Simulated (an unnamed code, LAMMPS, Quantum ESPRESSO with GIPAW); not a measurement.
# Ge3Si13O32: 17O MQMAS, from peak positions to sites

The model is an amorphous germanium-doped silica of 48 atoms, Ge3Si13O32, relaxed by DFT; shifts by GIPAW (PBE, against liquid water), field gradients by PAW. The triple-quantum MAS spectrum is simulated at 11.7 T (67.6 MHz, spin 5/2), sheared, with both axes in ppm so that δ_F1 = δ_iso − (10/17) δ_QIS and the centre of gravity δ_F2 = δ_iso + δ_QIS.

```csv
ridge,atoms,δ_F1 (ppm),δ_F2 (ppm)
1,1,144.82,-30.19
2,1,125.16,-11.59
3,1,119.22,-18.60
4,1,111.76,-32.13
5,1,109.67,-20.50
6,1,109.63,-36.62
7,1,107.10,-63.55
8,1,104.15,-12.26
9,1,101.01,-8.66
10,1,100.82,-15.68
11,1,95.88,-3.34
12,1,93.72,-18.34
13,1,91.23,7.47
14,1,87.72,-12.32
15,1,86.26,0.56
16,1,82.85,16.27
17,1,81.46,0.74
18,1,80.95,-7.37
19,1,80.50,-26.09
20,1,80.13,18.34
21,1,79.31,-13.91
22,1,78.98,-29.03
23,1,78.87,-24.37
24,1,77.71,-21.15
25,1,76.72,-23.78
26,1,76.31,-8.77
27,1,76.23,1.99
28,1,75.64,-8.86
29,1,74.75,-12.86
30,1,74.64,7.63
31,1,71.13,-4.90
32,1,70.49,-38.94
```

Q: What are the isotropic shift and the quadrupolar product behind each ridge?

δ_iso = (17 δ_F1 + 10 δ_F2) / 27 and δ_QIS = (17/27)(δ_F2 − δ_F1) = −6000 (P_Q/ν0)² ppm, with P_Q = |C_Q| (1 + η²/3)^½.

```csv
ridge,δ_iso (ppm),P_Q (MHz),surroundings in the model,mean bond (Å),bridge angle (°)
1,80.0,9.16,bridging Ge-O-Ge,1.759,132
2,74.5,8.09,bridging Ge-O-Si,1.709,127
3,68.2,8.12,bridging Ge-O-Si,1.694,144
4,58.5,8.30,bridging Ge-O-Si,1.714,138
5,61.5,7.90,bridging Ge-O-Si,1.707,127
6,55.5,8.37,bridging Ge-O-Si,1.710,144
7,43.9,9.04,bridging Ge-O-Si,1.694,165
8,61.0,7.47,bridging Ge-O-Si,1.703,130
9,60.4,7.25,bridging Ge-O-Si,1.691,126
10,57.7,7.47,bridging Ge-O-Si,1.688,135
11,59.1,6.89,bridging Si-O-Si,1.636,145
12,52.2,7.33,bridging Ge-O-Si,1.681,136
13,60.2,6.33,bridging Si-O-Si,1.618,158
14,50.7,6.92,bridging Si-O-Si,1.655,139
15,54.5,6.41,bridging Si-O-Si,1.644,143
16,58.2,5.65,bridging Si-O-Si,1.630,140
17,51.6,6.22,bridging Si-O-Si,1.629,139
18,48.2,6.50,bridging Si-O-Si,1.636,141
19,41.0,7.15,bridging Si-O-Si,1.635,165
20,57.2,5.44,bridging Si-O-Si,1.650,121
21,44.8,6.68,bridging Si-O-Si,1.632,146
22,39.0,7.19,bridging Si-O-Si,1.637,152
23,40.6,7.03,bridging Si-O-Si,1.630,167
24,41.1,6.88,bridging Si-O-Si,1.624,159
25,39.5,6.94,bridging Si-O-Si,1.630,153
26,44.8,6.38,bridging Si-O-Si,1.626,147
27,48.7,5.96,bridging Si-O-Si,1.629,136
28,44.3,6.36,bridging Si-O-Si,1.634,143
29,42.3,6.48,bridging Si-O-Si,1.637,146
30,49.8,5.67,bridging Si-O-Si,1.615,146
31,43.0,6.03,bridging Si-O-Si,1.618,145
32,30.0,7.24,bridging Si-O-Si,1.635,165
```

The last columns come from the model and can't be read from the spectrum alone. Sites with P_Q over about 8 MHz are hard to excite and would be weak in a measured spectrum. By surroundings the 17O shifts are bridging Ge-O-Ge: 80.0; bridging Ge-O-Si: 43.9 to 74.5; bridging Si-O-Si: 30.0 to 60.2 ppm. The shares of structural units belong to this one small cell, cooled at 20 K/ps, and are not those of a real glass. In tests on four oxide crystals this set-up gave field gradients 4 to 9 % above those of a second PAW code at oxygen, and 6 % below at Al in corundum. The response used a single k-point, (¼, ¼, ¼). In tests on three oxide cells of about 25 atoms that left errors of 1 to 3.5 ppm on Si and Al, under 1 ppm on B, Li and H and 5 to 12 ppm on O (r.m.s., against a shifted 2×2×2 mesh); other nuclei were not tested. Spans missed by up to 10 ppm on Si and Al and by tens of ppm on O, so none are given for anions. The reference line of 17O has a scatter of 5.0 ppm.

Measured cost of this study's runs, whether or not they are used above (PBE, Si13Ge3O32, 48 atoms), on shared hosts:

| program | run | k-mesh | cutoff | hardware | wall time |
| --- | --- | --- | --- | --- | --- |
| unnamed code | SCF and fields at the nuclei | 2×2×2 | 420 eV | 6 threads of Intel Xeon at 2.30GHz | 23 s |

Each time is that of one step. Some steps read the files of earlier runs, which need not all be listed here.

[Logs are printed without paths, hosts, clocks, repeated set-up lines and the standing remarks that a program may print on its own settings, such as how far it seeks lower states.]

[Hosts, paths, dates, database ids (printed as entryN), source tags and the programs' standing remarks are cut or masked in the printed files.]

[Where a shifted k mesh is named, it is that of the shielding runs; field gradients and relaxations by the unnamed code can have run on the unshifted mesh.]

[This study's Quantum ESPRESSO runs used a patched development version (8.0dev).]
